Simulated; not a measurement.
## Dielectric response of Mg2Ge (111) films

How well do thin antifluorite Mg2Ge (111) films screen a perpendicular field?

Method: plane-wave DFT, PBE, built-in PAW, in the first sound run; inputs show where later runs differ.

This is a report of a sequence of runs, with most program output left out.

### 1. The structure

The cell holds 6 atoms: 4 Mg and 2 Ge. Cell: a = 4.518 Å, b = 4.518 Å, c = 23.534 Å, α = 90.0°, β = 90.0°, γ = 120.0°. It derives from Mg2Ge (antifluorite Mg2Ge). Vacuum lies along c.

### 2. Relaxing the slab, 6 atoms, units 2

The structure is relaxed first, because levels and dipoles at a surface follow the positions of the outer atoms.

input.yaml

```yaml
crystal:
  lattice:
    - [4.51841233, 0.0, 0.0]
    - [-2.25920617, 3.91305986, 0.0]
    - [0.0, 0.0, 23.5339023302]
  atoms:
    - { symbol: Mg, position: [0.66666667, 0.33333333, 0.3824270142] }
    - { symbol: Ge, position: [0.33333333, 0.66666667, 0.4216180094] }
    - { symbol: Mg, position: [0.0, 0.0, 0.4608090047] }
    - { symbol: Mg, position: [0.33333333, 0.66666667, 0.5391909953] }
    - { symbol: Ge, position: [0.0, 0.0, 0.5783819906] }
    - { symbol: Mg, position: [0.66666667, 0.33333333, 0.6175729858] }
kpoints:
  mp_grid: { grid: [12, 12, 1] }
hamiltonian:
  xc: pbe
scf:
  occupations: { method: fermi_dirac, width: 0.03 }
  convergence: { dr2_threshold: 1.0e-09 }
efield:
  axis: 3
  dipole_correction: true
  ramp_position: 0.97
  ramp_width: 0.06
relax:
  f_tol: 0.003
  max_steps: 100
output:
  eigenvalues: true
  write_potential: true
  write_density: true
  volumetric_format: npy
```

Run with:

```sh
$ dft run input.yaml --threads 4 --pin off --max-ram 12288MiB --backend cpu --events-out ev --progress --plain --runs-dir out
```

Run time: 49 s. Hardware: 4 threads of Arm Neoverse V1, shared host; peak memory 0.83 GiB.

Step by step:

```csv
step,energy less that of the first step (eV),largest force component (eV/Å)
1,0.0000,0.5557
2,-0.1191,0.1634
3,-0.1268,0.0255
4,-0.1270,0.0161
5,-0.1272,0.0003
```

The run keeps the 6 symmetry operations that it works with, so distortions that break them were not tested.

The atoms that moved most (Å):

```csv
atom,dx,dy,dz,length
Mg6,0.000,0.000,-0.170,0.170
Mg1,0.000,0.000,0.170,0.170
Ge2,0.000,0.000,-0.099,0.099
Ge5,0.000,0.000,0.099,0.099
Mg3,0.000,0.000,0.044,0.044
Mg4,0.000,0.000,-0.044,0.044
```

Final coordinates:

```xyz
6
Lattice="4.5184 0.0000 0.0000 -2.2592 3.9131 0.0000 0.0000 0.0000 23.5339" Properties=species:S:1:pos:R:3
Mg    2.2592    1.3044    9.1701
Ge    0.0000    2.6087    9.8235
Mg    0.0000    0.0000   10.8885
Mg    0.0000    2.6087   12.6454
Ge    0.0000    0.0000   13.7104
Mg    2.2592    1.3044   14.3638
```

Numbers from this step:

```yaml
dipole_along_the_normal: -2.85e-5 e·Å
```

Running mean over 3.689 Å of the planar mean; the ramp of the sawtooth is left out. Electron's electrostatic potential energy less the Fermi level against z:

```csv
z (Å),electron's electrostatic potential energy less the Fermi level (eV)
3,3.00
4,3.00
5,2.99
6,2.90
7,2.13
8,-0.659
9,-3.08
10,-4.43
11,-4.76
12,-4.41
13,-4.72
14,-4.06
15,-1.99
16,0.715
17,2.69
18,2.97
19,3.00
20,3.00
```

The relaxation took 5 steps and lowered the energy by 0.13 eV; the largest force on the free atoms ends at 2.6e-4 eV/Å.

The gap is 0.70 eV.

### 3. Single point, 6 atoms, units 2, field 0.05 V/Å

A sawtooth potential applies the field, turning back in the middle of the vacuum. With the dipole correction the typed value is the field outside the slab. The induced dipole is small, so the SCF threshold is tight.

input.yaml

```yaml
crystal:
  lattice:
    - [4.5184123285, 2.9e-09, 0.0]
    - [-2.2592061668, 3.9130598598, 0.0]
    - [0.0, 0.0, 23.5339023302]
  atoms:
    - { symbol: Mg, position: [0.6666666667, 0.3333333333, 0.3896537453] }
    - { symbol: Ge, position: [0.3333333333, 0.6666666667, 0.417420418] }
    - { symbol: Mg, position: [0.0, 0.0, 0.4626733998] }
    - { symbol: Mg, position: [0.3333333333, 0.6666666667, 0.5373266193] }
    - { symbol: Ge, position: [0.0, 0.0, 0.5825795684] }
    - { symbol: Mg, position: [0.6666666667, 0.3333333333, 0.6103462492] }
kpoints:
  mp_grid: { grid: [12, 12, 1] }
hamiltonian:
  xc: pbe
scf:
  occupations: { method: fermi_dirac, width: 0.03 }
  convergence: { dr2_threshold: 1.0e-10 }
efield:
  axis: 3
  dipole_correction: true
  ramp_position: 0.97
  ramp_width: 0.06
  amplitude: 0.05
output:
  write_potential: true
  write_density: true
  volumetric_format: npy
```

The job ended after 12 s (4 threads; peak memory 0.84 GiB).

This step gave:

```
dipole along the normal : 0.03989 e·Å
```

The dipole is 0.0399 e·Å, and the gap on the mesh 0.704 eV.

### 4. Atoms held, 6 atoms, units 2, field -0.05 V/Å

input.yaml, as its differences from that of step 3:

```diff
@@ -24,3 +24,3 @@
   ramp_width: 0.06
-  amplitude: 0.05
+  amplitude: -0.05
 output:
```

Wall time 12 s (4 threads); peak memory 0.84 GiB.

The dipole is -0.0399 e·Å, and the gap on the mesh 0.704 eV.

### 5. Response with the atoms held, 6 atoms, units 2

This step: plane-wave DFT, PBE, built-in PAW; response to a field along the normal, atoms held.

The two fields give this film's response with the atoms held: the electronic part.

Numbers from this step:

```yaml
equivalent_conductor_thickness_p_eps_0ae: 8.165 Å
distance_between_the_outer_atoms: 5.194 Å
thickness: 7.378 Å
```

Local field over the applied field, running mean. From the potentials at -0.05 and 0.05 V/Å; running mean over 3.689 Å, taken twice. The local field over applied field by z:

```csv
z (Å),local field over applied field
4.5,0.968
5.0,0.938
5.5,0.890
6.0,0.825
6.5,0.742
7.0,0.645
7.5,0.535
8.0,0.422
8.5,0.316
9.0,0.225
9.5,0.153
10.0,0.0992
10.5,0.0628
11.0,0.0419
11.5,0.0332
12.0,0.0329
12.5,0.0409
13.0,0.0609
13.5,0.0963
14.0,0.149
14.5,0.219
15.0,0.309
15.5,0.415
16.0,0.528
16.5,0.637
17.0,0.736
17.5,0.820
18.0,0.886
18.5,0.935
19.0,0.966
```

Electrons, planar mean, per unit field. The induced electron density by z:

```csv
z (Å),induced electron density (e/Å³ per V/Å)
4.27,1.8e-5
4.71,4.0e-5
5.15,8.6e-5
5.44,1.4e-4
5.88,2.9e-4
6.32,5.6e-4
6.77,0.00105
7.06,0.00155
7.50,0.00251
7.94,0.00327
8.38,0.00290
8.68,0.00178
9.12,-1.4e-4
9.56,-3.2e-4
10.00,6.2e-5
10.30,2.9e-4
10.74,-4.0e-4
11.18,-0.00107
11.62,-3.9e-4
11.91,3.9e-4
12.36,0.00107
12.80,4.0e-4
13.24,-2.9e-4
13.53,-6.2e-5
13.97,3.2e-4
14.41,1.4e-4
14.86,-0.00178
15.15,-0.00290
15.59,-0.00327
16.03,-0.00251
16.47,-0.00155
16.77,-0.00105
17.21,-5.6e-4
17.65,-2.9e-4
18.09,-1.4e-4
18.39,-8.6e-5
18.83,-4.0e-5
19.27,-1.8e-5
```

By hand: between -0.05 and 0.05 V/Å the dipole changes by 0.07978 e·Å, a slope of 0.7978 e·Å²/V. A perfect conductor of thickness t has p = ε₀AEt, so t = 180.95 × 0.7978 / 17.681 = 8.16 Å (e/ε₀ = 180.95 V·Å, A in Å²).

The induced dipole is that of a conductor 8.16 Å thick.

### 6. Field on, atoms free, 6 atoms, field 0.05 V/Å

This step: plane-wave DFT, PBE, built-in PAW.

Now the atoms may follow the field. A weak field makes forces of meV/Å to tens of meV/Å, so the force tolerance is set well below the usual one.

input.yaml, as its differences from that of step 4:

```diff
@@ -24,3 +24,6 @@
   ramp_width: 0.06
-  amplitude: -0.05
+  amplitude: 0.05
+relax:
+  f_tol: 0.0006
+  max_steps: 70
 output:
```

The job ended after 27 s (4 threads; peak memory 0.79 GiB; 1.8 min of CPU time).

No atom moved by 0.005 Å in the relaxation.

This step gave:

- dipole along the normal: 0.04091 e·Å

The relaxation took 4 steps and lowered the energy by 2.6e-5 eV; the largest force on the free atoms ends at 1.2e-5 eV/Å.

The dipole is 0.0409 e·Å, and the gap on the mesh 0.704 eV.

### 7. Field on, atoms free, 6 atoms, field -0.05 V/Å

The opposite sign, again from the field-free geometry; the difference of the two cancels what relaxes without a field.

input.yaml, as its differences from that of step 6:

```diff
@@ -24,3 +24,3 @@
   ramp_width: 0.06
-  amplitude: 0.05
+  amplitude: -0.05
 relax:
```

Wall time 31 s (4 threads); peak memory 0.79 GiB.

No atom moved by 0.005 Å in the relaxation.

The relaxation took 5 steps and lowered the energy by 2.6e-5 eV; the largest force on the free atoms ends at 7.7e-5 eV/Å.

The dipole is -0.0409 e·Å, and the gap on the mesh 0.704 eV.

### 8. Response with the atoms relaxed, 6 atoms, units 2

This step: plane-wave DFT, PBE, built-in PAW; response to a field along the normal, atoms relaxed.

The two relaxed runs give the static response.

Numbers from this step:

- equivalent conductor thickness p/(ε₀AE): 8.373 Å

Local field over the applied field, running mean. From the potentials at -0.05 and 0.05 V/Å; running mean over 3.689 Å, taken twice. The local field over applied field by z:

z (Å), local field over applied field and a bar:
```
      4.5      0.971 ##############################
      5.0      0.944 #############################
      5.5      0.894 ############################
      6.0      0.811 #########################
      6.5      0.721 ######################
      7.0      0.627 ###################
      7.5      0.516 ################
      8.0      0.396 ############
      8.5      0.281 ########
      9.0      0.180 #####
      9.5      0.125 ###
     10.0      0.093 ##
     10.5      0.063 #
     11.0      0.038 
     11.5      0.026 
     12.0      0.026 
     12.5      0.037 
     13.0      0.061 #
     13.5      0.090 ##
     14.0      0.123 ###
     14.5      0.175 #####
     15.0      0.273 ########
     15.5      0.388 ############
     16.0      0.508 ###############
     16.5      0.620 ###################
     17.0      0.715 ######################
     17.5      0.804 #########################
     18.0      0.889 ###########################
     18.5      0.942 #############################
     19.0      0.969 ##############################
```

The induced dipole is that of a conductor 8.37 Å thick.

### 9. Relaxing the slab, 9 atoms, units 3

This step: plane-wave DFT, PBE, built-in PAW.

System of this step: Mg2Ge (111), 3 units. The cell holds 9 atoms: 6 Mg and 3 Ge. Cell: a = 4.518 Å, b = 4.518 Å, c = 27.223 Å, α = 90.0°, β = 90.0°, γ = 120.0°. It derives from Mg2Ge (antifluorite Mg2Ge). Vacuum lies along c.

The next thickness, treated alike, so that differences show the interior and the faces cancel.

input.yaml

```yaml
crystal:
  lattice:
    - [4.51841233, 0.0, 0.0]
    - [-2.25920617, 3.91305986, 0.0]
    - [0.0, 0.0, 27.2231705503]
  atoms:
    - { symbol: Mg, position: [0.66666667, 0.33333333, 0.3306007279] }
    - { symbol: Ge, position: [0.33333333, 0.66666667, 0.3644805823] }
    - { symbol: Mg, position: [0.0, 0.0, 0.3983604367] }
    - { symbol: Mg, position: [0.33333333, 0.66666667, 0.4661201456] }
    - { symbol: Ge, position: [0.0, 0.0, 0.5] }
    - { symbol: Mg, position: [0.66666667, 0.33333333, 0.5338798544] }
    - { symbol: Mg, position: [0.0, 0.0, 0.6016395633] }
    - { symbol: Ge, position: [0.66666667, 0.33333333, 0.6355194177] }
    - { symbol: Mg, position: [0.33333333, 0.66666667, 0.6693992721] }
kpoints:
  mp_grid: { grid: [12, 12, 1] }
hamiltonian:
  xc: pbe
scf:
  occupations: { method: fermi_dirac, width: 0.03 }
  convergence: { dr2_threshold: 1.0e-09 }
efield:
  axis: 3
  dipole_correction: true
  ramp_position: 0.97
  ramp_width: 0.06
relax:
  f_tol: 0.003
  max_steps: 100
output:
  eigenvalues: true
  write_potential: true
  write_density: true
  volumetric_format: npy
  elf: true
```

Run time: 84 s. Hardware: 4 threads; peak memory 1.2 GiB.

Step by step:

```csv
step,energy less that of the first step (eV),largest force component (eV/Å)
1,0.0000,0.5437
2,-0.1054,0.2430
3,-0.1236,0.0557
4,-0.1242,0.0050
5,-0.1242,0.0006
```

Forces are held to the 6 operations that the run works with; a distortion that breaks them can't arise in this run.

The atoms that moved most (Å):

```csv
atom,dx,dy,dz,length
Mg1,0.000,0.000,0.149,0.149
Mg9,0.000,0.000,-0.149,0.149
Ge8,0.000,0.000,0.105,0.105
Ge2,0.000,0.000,-0.105,0.105
Mg4,0.000,0.000,-0.028,0.028
Mg6,0.000,0.000,0.028,0.028
```

The relaxation took 5 steps and lowered the energy by 0.12 eV; the largest force on the free atoms ends at 6.1e-4 eV/Å.

The gap is 0.53 eV.

### 10. Single point, 9 atoms, units 3, field 0.05 V/Å

input.yaml

```yaml
crystal:
  lattice:
    - [4.5184123285, 2.9e-09, 0.0]
    - [-2.2592061668, 3.9130598598, 0.0]
    - [0.0, 0.0, 27.2231705503]
  atoms:
    - { symbol: Mg, position: [0.6666666667, 0.3333333333, 0.336082737] }
    - { symbol: Ge, position: [0.3333333333, 0.6666666667, 0.360634569] }
    - { symbol: Mg, position: [0.0, 0.0, 0.3985341001] }
    - { symbol: Mg, position: [0.3333333333, 0.6666666667, 0.4650899282] }
    - { symbol: Ge, position: [0.0, 0.0, 0.4999999962] }
    - { symbol: Mg, position: [0.6666666667, 0.3333333333, 0.5349100618] }
    - { symbol: Mg, position: [0.0, 0.0, 0.601465898] }
    - { symbol: Ge, position: [0.6666666667, 0.3333333333, 0.6393654404] }
    - { symbol: Mg, position: [0.3333333333, 0.6666666667, 0.6639172694] }
kpoints:
  mp_grid: { grid: [12, 12, 1] }
hamiltonian:
  xc: pbe
scf:
  occupations: { method: fermi_dirac, width: 0.03 }
  convergence: { dr2_threshold: 1.0e-10 }
efield:
  axis: 3
  dipole_correction: true
  ramp_position: 0.97
  ramp_width: 0.06
  amplitude: 0.05
output:
  write_potential: true
  write_density: true
  volumetric_format: npy
```

Elapsed: 25 s, on 4 threads; peak memory 1.3 GiB.

The dipole is 0.0573 e·Å, and the gap on the mesh 0.532 eV.

### 11. Atoms held, 9 atoms, units 3, field -0.05 V/Å

input.yaml, as its differences from that of step 10:

```diff
@@ -27,3 +27,3 @@
   ramp_width: 0.06
-  amplitude: 0.05
+  amplitude: -0.05
 output:
```

Wall time 25 s (4 threads); peak memory 1.3 GiB; 99 s of CPU time.

The dipole is -0.0573 e·Å, and the gap on the mesh 0.532 eV.

### 12. Response with the atoms held, 9 atoms, units 3

This step: plane-wave DFT, PBE, built-in PAW; response to a field along the normal, atoms held.

Local field over the applied field, running mean. From the potentials at -0.05 and 0.05 V/Å; running mean over 3.689 Å, taken twice. Table of local field over applied field by z:

```csv
z (Å),local field over applied field
5,0.935
6,0.819
7,0.637
8,0.414
9,0.221
10,0.100
11,0.0477
12,0.0422
13,0.0445
14,0.0445
15,0.0430
16,0.0438
17,0.0828
18,0.187
19,0.366
20,0.589
21,0.784
22,0.915
```

The induced dipole is that of a conductor 11.74 Å thick.

### 13. Field on, atoms free, 9 atoms, units 3, field 0.05 V/Å

This step: plane-wave DFT, PBE, built-in PAW.

The same pair of relaxations in the field for this thickness.

input.yaml, as its differences from that of step 11:

```diff
@@ -27,3 +27,6 @@
   ramp_width: 0.06
-  amplitude: -0.05
+  amplitude: 0.05
+relax:
+  f_tol: 0.0006
+  max_steps: 70
 output:
```

Run time: 54 s. Hardware: 4 threads; peak memory 1.1 GiB.

No atom moved by 0.005 Å in the relaxation.

The relaxation took 4 steps and lowered the energy by 3.2e-5 eV; the largest force on the free atoms ends at 1.0e-4 eV/Å.

The dipole is 0.0586 e·Å, and the gap on the mesh 0.532 eV.

### 14. Relaxing in the field, 9 atoms, units 3, field -0.05 V/Å

input.yaml, as its differences from that of step 13:

```diff
@@ -27,3 +27,3 @@
   ramp_width: 0.06
-  amplitude: 0.05
+  amplitude: -0.05
 relax:
```

Run time: 54 s. Hardware: 4 threads; peak memory 1.1 GiB.

Hardly anything moved in the relaxation; the energy changed by under 0.2 meV an atom.

The relaxation took 4 steps and lowered the energy by 3.2e-5 eV; the largest force on the free atoms ends at 1.0e-4 eV/Å.

The dipole is -0.0586 e·Å, and the gap on the mesh 0.532 eV.

### 15. Response with the atoms relaxed, 9 atoms, units 3

This step: plane-wave DFT, PBE, built-in PAW; response to a field along the normal, atoms relaxed.

Local field over the applied field, running mean. From the potentials at -0.05 and 0.05 V/Å; running mean over 3.689 Å, taken twice. Table of local field over applied field by z:

```csv
z (Å),local field over applied field
4.5,0.967
5.0,0.942
5.5,0.891
6.0,0.806
6.5,0.716
7.0,0.622
7.5,0.510
8.0,0.390
8.5,0.275
9.0,0.175
9.5,0.124
10.0,0.0906
10.5,0.0510
11.0,0.0283
11.5,0.0272
12.0,0.0332
12.5,0.0429
13.0,0.0431
13.5,0.0324
14.0,0.0378
14.5,0.0455
15.0,0.0371
15.5,0.0294
16.0,0.0261
16.5,0.0373
17.0,0.0727
17.5,0.110
18.0,0.146
18.5,0.227
19.0,0.337
19.5,0.457
20.0,0.575
20.5,0.676
21.0,0.766
21.5,0.855
22.0,0.924
22.5,0.959
```

The induced dipole is that of a conductor 11.99 Å thick.

### 16. Relaxing the slab, 15 atoms, units 5

This step: plane-wave DFT, PBE, built-in PAW.

System of this step: Mg2Ge (111), 5 units. The cell holds 15 atoms: 10 Mg and 5 Ge. Cell: a = 4.518 Å, b = 4.518 Å, c = 34.602 Å, α = 90.0°, β = 90.0°, γ = 120.0°. It derives from Mg2Ge (antifluorite Mg2Ge). Vacuum lies along c.

input.yaml

```yaml
crystal:
  lattice:
    - [4.51841233, 0.0, 0.0]
    - [-2.25920617, 3.91305986, 0.0]
    - [0.0, 0.0, 34.6017069905]
  atoms:
    - { symbol: Mg, position: [0.66666667, 0.33333333, 0.2601027748] }
    - { symbol: Ge, position: [0.33333333, 0.66666667, 0.286758022] }
    - { symbol: Mg, position: [0.0, 0.0, 0.3134132693] }
    - { symbol: Mg, position: [0.33333333, 0.66666667, 0.3667237638] }
    - { symbol: Ge, position: [0.0, 0.0, 0.393379011] }
    - { symbol: Mg, position: [0.66666667, 0.33333333, 0.4200342583] }
    - { symbol: Mg, position: [0.0, 0.0, 0.4733447528] }
    - { symbol: Ge, position: [0.66666667, 0.33333333, 0.5] }
    - { symbol: Mg, position: [0.33333333, 0.66666667, 0.5266552472] }
    - { symbol: Mg, position: [0.66666667, 0.33333333, 0.5799657417] }
    - { symbol: Ge, position: [0.33333333, 0.66666667, 0.606620989] }
    - { symbol: Mg, position: [0.0, 0.0, 0.6332762362] }
    - { symbol: Mg, position: [0.33333333, 0.66666667, 0.6865867307] }
    - { symbol: Ge, position: [0.0, 0.0, 0.713241978] }
    - { symbol: Mg, position: [0.66666667, 0.33333333, 0.7398972252] }
kpoints:
  mp_grid: { grid: [12, 12, 1] }
hamiltonian:
  xc: pbe
scf:
  occupations: { method: fermi_dirac, width: 0.03 }
  convergence: { dr2_threshold: 1.0e-09 }
efield:
  axis: 3
  dipole_correction: true
  ramp_position: 0.97
  ramp_width: 0.06
relax:
  f_tol: 0.003
  max_steps: 100
output:
  eigenvalues: true
  dos: { projected: true, e_range: [-7, 7] }
  write_potential: true
  write_density: true
  volumetric_format: npy
checkpoint:
  write: rel5.run
  compress: false
  write_wavefunctions: false
```

The job ended after 4 min (4 threads; peak memory 2 GiB; 16 min of CPU time).

Step by step:

```csv
step,energy less that of the first step (eV),largest force component (eV/Å)
1,0.0000,0.5329
2,-0.1024,0.2365
3,-0.1229,0.0392
4,-0.1234,0.0030
5,-0.1234,0.0007
```

The run keeps the 6 symmetry operations that it works with, so distortions that break them were not tested.

The atoms that moved most (Å):

```csv
atom,dx,dy,dz,length
Ge2,0.000,0.000,-0.129,0.129
Ge14,0.000,0.000,0.129,0.129
Mg15,0.000,0.000,-0.122,0.122
Mg1,0.000,0.000,0.122,0.122
Mg12,0.000,0.000,0.055,0.055
Mg4,0.000,0.000,-0.055,0.055
Ge11,0.000,0.000,0.021,0.021
Ge5,0.000,0.000,-0.021,0.021
```

Running mean over 3.689 Å of the planar mean; the ramp of the sawtooth is left out. Electron's electrostatic potential energy less the Fermi level against z:

```csv
z (Å),electron's electrostatic potential energy less the Fermi level (eV)
4,3.02
5,3.01
6,2.91
7,2.06
8,-0.753
9,-3.20
10,-4.43
11,-4.68
12,-4.31
13,-4.38
14,-4.33
15,-4.31
16,-4.33
17,-4.37
18,-4.34
19,-4.33
20,-4.29
21,-4.37
22,-4.36
23,-4.37
24,-4.70
25,-4.17
26,-2.25
27,0.391
28,2.62
29,2.98
30,3.02
31,3.02
```

The relaxation took 5 steps and lowered the energy by 0.12 eV; the largest force on the free atoms ends at 7.4e-4 eV/Å.

The gap is 0.37 eV.

[end of part 1 of 2]

[Logs are printed without paths, hosts, clocks, repeated set-up lines and the standing remarks that a program may print on its own settings, such as how far it seeks lower states.]

[Hosts, paths, dates, database ids (printed as entryN), source tags and the programs' standing remarks are cut or masked in the printed files.]

[Maps of the electrostatic potential energy from the program leave out the sawtooth potential of an applied field or a dipole correction, so their vacuum need not be flat; planar profiles and work functions include it.]
